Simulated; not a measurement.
## 1T-HfS2 3 layers, AA: dipole of the cell against applied field, fitted and tested on a withheld row

System: 1T-HfS2 3 layers, AA, 6 S and 3 Hf in the cell. Cell as run: a = 3.610, b = 3.610, c = 32.474 Å, angles 90.0, 90.0, 120.0°, 9 atoms. From the study “3-layer 1T-HfS2 (AA) in a perpendicular field”.

Method: plane-wave DFT, PBE-D3(BJ), built-in PAW; response to a field along the normal, atoms held. The program's warnings: xc potential rough in thin density. Semilocal functionals give gaps that are too small, and excitons are not included. Spin-orbit coupling is left out, which matters for the bands of elements this heavy.

Computed values, one withheld:

| applied field (V/Å) | dipole of the cell (e·Å) |
| --- | --- |
| -0.4 | -0.3560 |
| -0.3 | ? |
| -0.2 | -0.1778 |
| -0.1 | -0.0889 |
| -0.05 | -0.0444 |
| 0 | 0.0000 |
| 0.05 | 0.0444 |
| 0.1 | 0.0889 |
| 0.2 | 0.1778 |
| 0.3 | 0.2669 |
| 0.4 | 0.3560 |

**Question.** Choose a law, fit it, and give the withheld dipole of the cell (applied field = -0.3 V/Å).

**Law.** In a weak field the induced dipole is proportional to the field, so the points should lie on a straight line whose intercept is the permanent dipole. In symbols, p = c0 + c1 F, with dipole of the cell in e·Å.

**Fit.** Least squares on 10 rows: the means are 0.03 for F and 0.02669 for the value; the sums about the means are Sxx = 0.506 and Sxy = 0.450203. So c1 = Sxy/Sxx = 0.889729 and c0 = 0.02669 − c1 × 0.03 = -1.8775e-6.

| applied field (V/Å) | computed | fit | computed − fit |
| --- | --- | --- | --- |
| -0.4 | -0.3560 | -0.35589 | -0.00011 |
| -0.2 | -0.1778 | -0.17795 | 0.00015 |
| -0.1 | -0.0889 | -0.08897 | 0.00007 |
| -0.05 | -0.0444 | -0.04449 | 0.00009 |
| 0 | 0.0000 | 0.00000 | 0.00000 |
| 0.05 | 0.0444 | 0.04448 | -0.00008 |
| 0.1 | 0.0889 | 0.08897 | -0.00007 |
| 0.2 | 0.1778 | 0.17794 | -0.00014 |
| 0.3 | 0.2669 | 0.26692 | -0.00002 |
| 0.4 | 0.3560 | 0.35589 | 0.00011 |

The slope, 0.89 e Å²/V, is the response of the cell; times 14.40 eV Å it is a polarisability volume α of 12.8 Å³. Over the cell's area of 11.28 Å², 4πα/A = 14.3 Å, which in a slab model is d (1 − 1/ε).

**Prediction.** At applied field = -0.3 V/Å the law predicts -0.26692 e·Å. The computed value is -0.2669 e·Å, within one unit of its last digit of the prediction. The row lies between fitted rows, so this is an interpolation. The miss is of the size of the rounding of the printed values.

Measured cost of this study's runs, whether or not they are used above (PBE-D3(BJ), HfS2, 9 atoms, k-mesh 18×18×1, cutoff 420 eV), all on 4 threads of Arm Neoverse N1, shared host:

| run | runs | wall time |
| --- | --- | --- |
| SCF, bands and DOS | 1 | 95 s |
| SCF and bands | 10 | 1.7 to 1.9 min each |

[Hosts, paths, dates, database ids (printed as entryN), source tags and the programs' standing remarks are cut or masked in the printed files.]

[Maps of the electrostatic potential energy from the program leave out the sawtooth potential of an applied field or a dipole correction, so their vacuum need not be flat; planar profiles and work functions include it.]
